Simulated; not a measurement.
# GaN (F-43m): zone-centre modes under pressure, part 2 of 3

Aim: how do the optical modes of GaN (F-43m) move with volume?

DFT LDA, scalar-relativistic, plane waves, PAW; PAW set soft_1.

So far. Step 3 (Tight relaxation): The forces vanish by symmetry and the pressure is -0.001 GPa, within the tolerances set. The cell now holds 11.05 Å³/atom.

## Step 4: Modes at rest

The modes at rest are the reference of the series, and the response to a field gives the dielectric tensor and the Born charges.

File input.yaml:

```yaml
crystal:
  lattice:
    - [0.0, 2.227602518, 2.227602518]
    - [2.227602518, 0.0, 2.227602518]
    - [2.227602518, 2.227602518, 0.0]
  atoms:
    - { symbol: "N", position: [0.25, 0.25, 0.25] }
    - { symbol: Ga, position: [0.0, 0.0, 0.0] }
kpoints:
  mp_grid: { grid: [12, 12, 12] }
hamiltonian:
  xc: lda
  pseudopotentials: { kind: paw, paw: { folder: soft_1 }, xc_functional: pbe }
scf:
  occupations: { method: fixed }
output:
  eigenvalues: true
phonons:
  method: dfpt
  dielectric: true
  rigid_motions: translations
  raman: true
```

Run with:

```bash
dft run input.yaml --threads 4 --pin off --max-ram 10240MiB --backend cpu --events-out ev --progress --plain --runs-dir out
```

Numbers of over 12 decimals in the logs are rounded to 6 here.

What it wrote:

```text
[...]
Crystal: 2 atoms, lattice volume = 22.108 Å³
Basis set: ecut = 420 eV, 411 PW (Γ), exchange–correlation on 48×48×48 points (8 copies of the dense FFT grid, shifted against one another)
Bands: 13, of which v1, the nominal top of the filled ones, is band 9 counted from 1 (8 counted from 0)
Symmetry: 24 space group operations
k-points: 280 of 1728 (irreducible under 4 space group operations, time reversal used)
[...]
SCF iter   1: F=—  HF=-4082.731356 eV  |F-HF|=—  |Δ(HF+E_count)|=         —  Δρ=1.07e-1  dr2=2.22e0  ethr=3.10e-3  ⟨swp⟩=4.0  Hψ=16107  notcnv=0  defer=373
[...]
SCF iter   8: F=-4082.087849 eV  HF=-4082.087849 eV  |F-HF|=6.64e-11  |Δ(HF+E_count)|=   1.80e-9  Δρ=7.52e-7  dr2=7.49e-11  ethr=1.00e-12  ⟨swp⟩=5.6  Hψ=22385  notcnv=0
SCF 1 converged in 8 iterations: F = -4082.087849 eV  dr2 = 7.49e-11
[...]
NSCF: frozen V_eff on 1 k-points
DFPT response loops at Γ: preconditioner auto → none (the input reference at scf.mixing.eps_inf says where Resta's filter doesn't serve); β = 0.50; Broyden in place of MSR1
── the response to a field inside a basis, on 12×12×12 k-points: an SCF that follows is theirs, and a resumed run solves both again ──
Bands: 10, of which v1, the nominal top of the filled ones, is band 9 counted from 1 (8 counted from 0)
k-points: 182
[...]
Eigensolver: Dense (182 Hₖ)
SCF iter   1: F=—  HF=-4082.089898 eV  |F-HF|=—  |Δ(HF+E_count)|=         —  Δρ=4.98e-4  dr2=9.52e-6  ethr=1.00e-1
[...]
SCF iter   6: F=-4082.089897 eV  HF=-4082.089897 eV  |F-HF|=9.09e-13  |Δ(HF+E_count)|=  8.09e-11  Δρ=4.93e-7  dr2=1.49e-11  ethr=8.75e-12
SCF 1 converged in 6 iterations: F = -4082.089897 eV  dr2 = 1.49e-11
[...]
SCF converged after 8 iterations
Free energy (F): -4082.087849 eV
[...]
Internal energy: -4082.087849 eV  (E = F + TS)
E sigma→0 (E₀):  -4082.087849 eV
Fermi energy:    9.805448 eV
[...]
--- Band table (eV; the first three rows and the last of 280) ---
  k-point 0: bands = [... 5 lower, -3.4683, 9.8054, 9.8054, 9.8054, 11.7667, 20.1474, 20.1474, 20.1474]
  k-point 1: bands = [... 5 lower, -3.4695, 8.9955, 9.7252, 9.7252, 12.3903, 19.7771, 20.2706, 20.2706]
  k-point 2: bands = [... 5 lower, -3.4701, 7.5114, 9.5173, 9.5173, 13.3165, 19.0935, 20.5188, 20.5188]
  k-point 279: bands = [... 5 lower, -1.2721, 3.8936, 5.9120, 5.9422, 15.9946, 18.3826, 20.2309, 20.8609]
--- Phonons (Γ-DFPT): 2 representative perturbations + reference, on 280 of 1728 k-points (Σ response iterations 6) ---
  k mesh reduced under 4 symmetry operations, with k and −k counted as one. Each operation leaves every solved perturbation unchanged. A smaller set is not considered because the run solves the response to a homogeneous field
  ASR residual: 3.846e-4 → 0.000e0 eV/Å²; symmetrization residual: 1.202e-6 eV/Å²
  ASR residual per site (eV/Å²): 3.85e-4 3.46e-4
  Γ frequencies (cm⁻¹): 0.00 0.00 0.00 552.51 552.51 552.51
  ε∞ (high-frequency dielectric tensor):
        5.757661    -0.000000     0.000000
       -0.000000     5.757661     0.000000
        0.000000     0.000000     5.757661
  ε⁰ (static dielectric tensor: ions relaxed, cell fixed):
       10.088524     0.000000    -0.000000
        0.000000    10.088524    -0.000000
       -0.000000    -0.000000    10.088524
  ε⁰ − ε∞ (ionic part):
        4.330863     0.000000    -0.000000
        0.000000     4.330863    -0.000000
       -0.000000    -0.000000     4.330863
  softest optical mode at Γ: 552.51 cm⁻¹; the repairs (sum rule, projections) moved no ω² at Γ by more than (2.76 cm⁻¹)²
  Born effective charges Z* (e; rows j = field, columns β = displacement):
    site 0:
        -2.63215   -0.00000    0.00000
         0.00000   -2.63215   -0.00000
         0.00000   -0.00000   -2.63215
    site 1:
         2.63215    0.00000   -0.00000
        -0.00000    2.63215    0.00000
        -0.00000    0.00000    2.63215
  Z* charge neutrality: 4.819e-4 e pre-enforcement
  solved inside a basis spanned on kpoints, on 12×12×12 k-points transformed towards the longest dipole: ε∞ is read to err by 1.5e-2, Z* by 1.4e-2 e (field_mesh: kpoints solves on kpoints); Z* is corrected for what the basis lacks
  Raman tensors (in the event stream and the table raman_tensors.tsv): an entry may err by 2.7e-3 Å², one of the second-order susceptibility by 1.0e-2 pm/V (basis, points and sum rule); their sum over the sites missed zero by 1.350e-5 Å² ahead of its enforcement
  optical modes at Γ without the LO–TO term, one row a degenerate level:
      ω (cm⁻¹)  modes    IR ((D/Å)²/amu)  static Raman (Å⁴/amu)  depolarisation
        552.51      3            41.1116                26.6687           0.750
  optical modes at Γ + LO–TO along q̂ = [1.0000, 0.0000, 0.0000]:
      ω (cm⁻¹)  modes    IR ((D/Å)²/amu)  static Raman (Å⁴/amu)  depolarisation
        552.51      2            27.4077                17.7792           0.750
        731.36      1            13.7039                19.8598           0.750
  optical modes at Γ + LO–TO along q̂ = [0.0000, 1.0000, 0.0000]:
      ω (cm⁻¹)  modes    IR ((D/Å)²/amu)  static Raman (Å⁴/amu)  depolarisation
        552.51      2            27.4077                17.7792           0.750
        731.36      1            13.7039                19.8598           0.750
  optical modes at Γ + LO–TO along q̂ = [0.0000, 0.0000, 1.0000]:
      ω (cm⁻¹)  modes    IR ((D/Å)²/amu)  static Raman (Å⁴/amu)  depolarisation
        552.51      2            27.4077                17.7792           0.750
        731.36      1            13.7039                19.8598           0.750
```

Elapsed: 39 s, on 4 threads of INTEL XEON PLATINUM 8581C at 2.30GHz (Emerald Rapids), shared host; peak memory 1.1 GiB.

This step gave:

- sum-rule residual before enforcement: 3.85e-4 eV/Å²
- miss of the charge sum rule: 4.82e-4 e
- estimated error of the dielectric tensor: 0.01516
- estimated error of the Born charges: 0.01370 e
- point group: -43m
- highest optical mode at the zone centre (no LO-TO term): 552.5 cm⁻¹
- lowest optical zone-centre mode: 552.5 cm⁻¹
- mean high-frequency dielectric constant: 5.758
- largest Born charge (third of the trace): -2.632 e
- mean static dielectric constant: 10.09
- top of the zone-centre spectrum with the field: 731.4 cm⁻¹

Without the LO-TO term. Patterns of degenerate modes are one choice out of their space. Modes at Γ, with each element's share of the kinetic energy:

```
mode  frequency (cm⁻¹)  symmetry  N %  Ga %
   1               0.0  acoustic   17    83
   2               0.0  acoustic   17    83
   3               0.0  acoustic   17    83
   4             552.5        T2   83    17
   5             552.5        T2   83    17
   6             552.5        T2   83    17
```

Displacements in mode 6 (552.5 cm⁻¹), the largest set to 1:
```
N1   0.00  1.00  0.00
Ga2  0.00 -0.20  0.00
```

Optical modes at the zone centre, without and with the macroscopic field of the longitudinal modes; each column is sorted by frequency, so a row need not hold one and the same mode. Modes with and without the field, by row:

```
rank among optical modes  no field (cm⁻¹)  q along (1, 0, 0) (cm⁻¹)
                       1            552.5                     552.5
                       2            552.5                     552.5
                       3            552.5                     731.4
```

Born charge (rows field, columns displacement) (e), principal values of the symmetric part by kind of site:

```csv
atom,atoms with these values,low,middle,high,mean
N1,1,-2.63,-2.63,-2.63,-2.63
Ga2,1,2.63,2.63,2.63,2.63
```

In full for N1:

```
-2.63  0.00  0.00
 0.00 -2.63  0.00
 0.00  0.00 -2.63
```

High-frequency dielectric tensor:

```
5.76 0.00 0.00
0.00 5.76 0.00
0.00 0.00 5.76
```

Static dielectric tensor (ions relaxed, fixed cell):

```
10.09  0.00  0.00
 0.00 10.09  0.00
 0.00  0.00 10.09
```

Transverse modes. Lines of the infrared spectrum (strongest = 100):

```csv
position (cm⁻¹),label,relative intensity
552,T2,100
```

Activity x (w_L - w)^4 (n + 1)/w, 532 nm, 300 K; the tensors are static ones, while 532 nm light lies above the computed direct gap, where resonance would change the heights; modes without the macroscopic field alone. Raman lines, with heights relative to the strongest:

```csv
position (cm⁻¹),label,relative intensity
552,T2,100
```

Before it was imposed, the acoustic sum rule was missed by 3.8e-4 eV/Å² and the charge sum rule by 4.8e-4 e. Small misses are needed for a sound result but don't prove that mesh and cutoff are converged. The lowest optical mode is real, 553 cm⁻¹.

## Step 5: Ground state of a member: 1.06 times the volume at rest

The cell is set to 1.06 times the volume at rest; symmetry leaves nothing else free, so this is a single point.

input.yaml, the sections that differ from step 4:

```yaml
crystal:
  lattice:
    - [0.0, 2.2712920906, 2.2712920906]
    - [2.2712920906, 0.0, 2.2712920906]
    - [2.2712920906, 2.2712920906, 0.0]
  atoms:
    - { symbol: "N", position: [0.25, 0.25, 0.25] }
    - { symbol: Ga, position: [0.0, 0.0, 0.0] }
output:
  forces: true
  stress: true
  eigenvalues: true
# kpoints, hamiltonian, scf: as in step 4
# phonons: removed
```

What it wrote:

```text
[...]
Crystal: 2 atoms, lattice volume = 23.434 Å³
Basis set: ecut = 420 eV, 459 PW (Γ)
Bands: 13, of which v1, the nominal top of the filled ones, is band 9 counted from 1 (8 counted from 0)
Symmetry: 24 space group operations
[...]
k-points: 72 of 1728 (time reversal used)
[...]
SCF iter   1: F=—  HF=-4082.610385 eV  |F-HF|=—  |Δ(HF+E_count)|=         —  Δρ=9.89e-2  dr2=1.97e0  ethr=3.10e-3  ⟨swp⟩=4.0  Hψ=4152  notcnv=0  defer=114
[...]
SCF iter   7: F=-4082.042612 eV  HF=-4082.042612 eV  |F-HF|=1.64e-8  |Δ(HF+E_count)|=   6.58e-7  Δρ=1.59e-5  dr2=2.89e-8  ethr=5.56e-10  ⟨swp⟩=5.0  Hψ=5135  notcnv=0
SCF 1 converged in 7 iterations: F = -4082.042612 eV  dr2 = 2.89e-8
[...]
SCF converged after 7 iterations
Free energy (F): -4082.042612 eV
[...]
Internal energy: -4082.042612 eV  (E = F + TS)
E sigma→0 (E₀):  -4082.042612 eV
Fermi energy:    8.914504 eV
[...]
--- Stress (GPa, compression-positive) ---
      -10.361485       0.000000      -0.000000
       -0.000000     -10.361485       0.000000
       -0.000000       0.000000     -10.361485
  P = ⅓ Tr σ = -10.3615 GPa (-103.615 kbar)
--- Band table (eV; the first three rows and the last of 72) ---
  k-point 0: bands = [... 5 lower, -4.3528, 8.9145, 8.9145, 8.9145, 10.4971, 18.8930, 18.8930, 18.8930]
  k-point 1: bands = [... 5 lower, -4.3538, 8.0780, 8.8403, 8.8403, 11.1635, 18.5238, 19.0078, 19.0078]
  k-point 2: bands = [... 5 lower, -4.3541, 6.6409, 8.6472, 8.6472, 12.0868, 17.8497, 19.2430, 19.2430]
  k-point 71: bands = [... 5 lower, -2.1972, 3.2235, 5.2794, 5.3425, 14.9876, 16.9084, 18.8828, 19.7270]
```

Wall time 0.47 s (4 threads); peak memory 0.35 GiB; 1.4 s of CPU time.

Numbers from this step:

| Property | Result |
| --- | --- |
| pressure | -10.36 GPa |
| gap on the k-mesh | 1.583 eV |
| volume per atom | 11.72 Å³ |

The forces vanish by symmetry, at a pressure of -10.36 GPa.

## Step 6: Zone-centre modes of the member: 1.06 times the volume at rest

The zone-centre modes follow for 1.06 times the volume at rest, with the response to a field.

Edit input.yaml of step 5 so:

```diff
@@ -16,4 +16,6 @@
 output:
-  forces: true
-  stress: true
   eigenvalues: true
+phonons:
+  method: dfpt
+  dielectric: true
+  rigid_motions: translations
```

What it wrote:

```text
[...]
Crystal: 2 atoms, lattice volume = 23.434 Å³
Basis set: ecut = 420 eV, 459 PW (Γ), exchange–correlation on 48×48×48 points (8 copies of the dense FFT grid, shifted against one another)
Bands: 13, of which v1, the nominal top of the filled ones, is band 9 counted from 1 (8 counted from 0)
Symmetry: 24 space group operations
k-points: 280 of 1728 (irreducible under 4 space group operations, time reversal used)
[...]
SCF iter   1: F=—  HF=-4082.610356 eV  |F-HF|=—  |Δ(HF+E_count)|=         —  Δρ=9.89e-2  dr2=1.97e0  ethr=3.10e-3  ⟨swp⟩=4.0  Hψ=16174  notcnv=0  defer=466
[...]
SCF iter   8: F=-4082.042612 eV  HF=-4082.042612 eV  |F-HF|=7.05e-11  |Δ(HF+E_count)|=   5.39e-9  Δρ=6.81e-7  dr2=9.43e-11  ethr=1.00e-12  ⟨swp⟩=5.3  Hψ=22928  notcnv=0
SCF 1 converged in 8 iterations: F = -4082.042612 eV  dr2 = 9.43e-11
[...]
Bands: 10, of which v1, the nominal top of the filled ones, is band 9 counted from 1 (8 counted from 0)
k-points: 182 of 1728 (irreducible under 6 space group operations, time reversal used)
[...]
Eigensolver: Dense (182 Hₖ)
SCF iter   1: F=—  HF=-4082.044416 eV  |F-HF|=—  |Δ(HF+E_count)|=         —  Δρ=4.54e-4  dr2=8.77e-6  ethr=1.00e-1
[...]
SCF iter   4: F=-4082.044415 eV  HF=-4082.044415 eV  |F-HF|=7.85e-9  |Δ(HF+E_count)|=   1.06e-6  Δρ=1.33e-5  dr2=1.75e-8  ethr=1.43e-8
SCF 1 converged in 4 iterations: F = -4082.044415 eV  dr2 = 1.75e-8
[...]
WARN: field response: ε∞ stands inside a basis, on 12×12×12 points; the force constants stand on the 12×12×12 k-mesh, whose period is 13.15 times the interband length at k = (0.0000, 0.0000, 0.0000), direct gap 1.583 eV, under 14: take them and everything formed from them as unconverged, and compare with a denser kpoints.mp_grid
SCF converged after 8 iterations
Free energy (F): -4082.042612 eV
[...]
Internal energy: -4082.042612 eV  (E = F + TS)
E sigma→0 (E₀):  -4082.042612 eV
Fermi energy:    8.914407 eV
[...]
--- Band table (eV; the first three rows and the last of 280) ---
  k-point 0: bands = [... 5 lower, -4.3530, 8.9144, 8.9144, 8.9144, 10.4971, 18.8930, 18.8930, 18.8930]
  k-point 1: bands = [... 5 lower, -4.3539, 8.0780, 8.8402, 8.8402, 11.1635, 18.5238, 19.0078, 19.0078]
  k-point 2: bands = [... 5 lower, -4.3543, 6.6408, 8.6472, 8.6472, 12.0867, 17.8497, 19.2430, 19.2430]
  k-point 279: bands = [... 5 lower, -2.1973, 3.2235, 5.2793, 5.3425, 14.9876, 16.9084, 18.8828, 19.7270]
[...]
ASR residual: 4.029e-4 → 0.000e0 eV/Å²; symmetrization residual: 2.108e-6 eV/Å²
  ASR residual per site (eV/Å²): 4.03e-4 2.51e-4
  Γ frequencies (cm⁻¹): 0.00 0.00 0.00 505.80 505.80 505.80
  ε∞ (high-frequency dielectric tensor):
        6.115733     0.000000    -0.000000
        0.000000     6.115733     0.000000
       -0.000000     0.000000     6.115733
  ε⁰ (static dielectric tensor: ions relaxed, cell fixed):
       11.100317    -0.000000    -0.000000
       -0.000000    11.100317    -0.000000
       -0.000000    -0.000000    11.100317
  ε⁰ − ε∞ (ionic part):
        4.984584    -0.000000    -0.000000
       -0.000000     4.984584    -0.000000
       -0.000000    -0.000000     4.984584
[...]
Born effective charges Z* (e; rows j = field, columns β = displacement):
    site 0:
        -2.66151   -0.00000    0.00000
         0.00000   -2.66151   -0.00000
         0.00000   -0.00000   -2.66151
    site 1:
         2.66151    0.00000   -0.00000
        -0.00000    2.66151    0.00000
        -0.00000    0.00000    2.66151
  Z* charge neutrality: 1.146e-4 e pre-enforcement
  solved inside a basis spanned on kpoints, on 12×12×12 k-points, its susceptibility summed on 16×16×16: ε∞ is read to err by 1.7e-2, Z* by 1.4e-2 e (field_mesh: kpoints solves on kpoints); Z* is corrected for what the basis lacks
  optical modes at Γ without the LO–TO term, one row a degenerate level:
      ω (cm⁻¹)  modes    IR ((D/Å)²/amu)
        505.80      3            42.0338
  optical modes at Γ + LO–TO along q̂ = [1.0000, 0.0000, 0.0000]:
      ω (cm⁻¹)  modes    IR ((D/Å)²/amu)
        505.80      2            28.0225
        681.43      1            14.0113
  optical modes at Γ + LO–TO along q̂ = [0.0000, 1.0000, 0.0000]:
      ω (cm⁻¹)  modes    IR ((D/Å)²/amu)
        505.80      2            28.0225
        681.43      1            14.0113
  optical modes at Γ + LO–TO along q̂ = [0.0000, 0.0000, 1.0000]:
      ω (cm⁻¹)  modes    IR ((D/Å)²/amu)
        505.80      2            28.0225
        681.43      1            14.0113
```

The job ended after 12 s (4 threads; peak memory 0.69 GiB; 43 s of CPU time).

Numbers from this step:

```yaml
sum_rule_residual_before_enforcement: 4.03e-4 eV/Å²
miss_of_the_charge_sum_rule: 1.15e-4 e
estimated_error_of_the_dielectric_tensor: 0.01716
estimated_error_of_the_born_charges: 0.01354 e
highest_optical_mode_at_the_zone_centre_no_lo_to_term: 505.8 cm⁻¹
lowest_optical_zone_centre_mode: 505.8 cm⁻¹
mean_high_frequency_dielectric_constant: 6.116
largest_born_charge_third_of_the_trace: -2.662 e
mean_static_dielectric_constant: 11.10
top_of_the_zone_centre_spectrum_with_the_field: 681.4 cm⁻¹
```

Without the LO-TO term. Patterns of degenerate modes are one choice out of their space. Modes at Γ, with each element's share of the kinetic energy:

```csv
mode,frequency (cm⁻¹),symmetry,N %,Ga %
1,0.0,acoustic,17,83
2,0.0,acoustic,17,83
3,0.0,acoustic,17,83
4,505.8,T2,83,17
5,505.8,T2,83,17
6,505.8,T2,83,17
```

Transverse modes. Infrared lines, with heights relative to the strongest:

```
position (cm⁻¹)  label  relative intensity
            506     T2                 100
```

The optical mode without the LO-TO term lies at 505.8 cm⁻¹.

The log warns of the k mesh: “the force constants stand on the 12×12×12 k-mesh, whose period is 13.15 times the interband length at k = (0.0000, 0.0000, 0.0000), direct gap 1.583 eV, under 14: take them and everything formed from them as unconverged”. So the frequencies of this run count as unconverged too.

## Step 7: Ground state of a member: 0.9 times the volume at rest

The cell is set to 0.9 times the volume at rest; symmetry leaves nothing else free, so this is a single point.

input.yaml, the sections that differ from step 6:

```yaml
crystal:
  lattice:
    - [0.0, 2.1507265842, 2.1507265842]
    - [2.1507265842, 0.0, 2.1507265842]
    - [2.1507265842, 2.1507265842, 0.0]
  atoms:
    - { symbol: "N", position: [0.25, 0.25, 0.25] }
    - { symbol: Ga, position: [0.0, 0.0, 0.0] }
output:
  forces: true
  stress: true
  eigenvalues: true
# kpoints, hamiltonian, scf: as in step 6
# phonons: removed
```

What it wrote:

```text
[...]
Crystal: 2 atoms, lattice volume = 19.897 Å³
Basis set: ecut = 420 eV, 387 PW (Γ)
Bands: 13, of which v1, the nominal top of the filled ones, is band 9 counted from 1 (8 counted from 0)
Symmetry: 24 space group operations
[...]
k-points: 72 of 1728 (time reversal used)
[...]
--- Band table (eV; the first three rows and the last of 72) ---
  k-point 0: bands = [... 5 lower, -1.7816, 11.5646, 11.5646, 11.5646, 14.2099, 22.5751, 22.5751, 22.5751]
  k-point 1: bands = [... 5 lower, -1.7833, 10.7834, 11.4735, 11.4735, 14.7741, 22.2029, 22.7153, 22.7153]
  k-point 2: bands = [... 5 lower, -1.7847, 9.2163, 11.2355, 11.2355, 15.6990, 21.4995, 22.9878, 22.9878]
  k-point 71: bands = [... 5 lower, 0.5410, 5.2067, 7.1159, 7.1724, 17.9544, 21.2525, 22.8306, 23.0483]
[key lines of the parts left out:]
SCF converged after 7 iterations
Free energy (F): -4081.919525 eV
Fermi energy:    11.564624 eV
P = ⅓ Tr σ = 26.7766 GPa (267.766 kbar)
```

Run time: 0.44 s. Hardware: 4 threads; peak memory 0.34 GiB; 1.3 s of CPU time.

This step gave:

```yaml
pressure: 26.78 GPa
gap_on_the_k_mesh: 2.645 eV
volume_per_atom: 9.948 Å³
```

The forces vanish by symmetry, at a pressure of 26.78 GPa.

(Part 2 of 3 ends here.)

[Logs are printed without paths, hosts, clocks, repeated set-up lines and the standing remarks that a program may print on its own settings, such as how far it seeks lower states.]

[Hosts, paths, dates, database ids (printed as entryN), source tags and the programs' standing remarks are cut or masked in the printed files.]
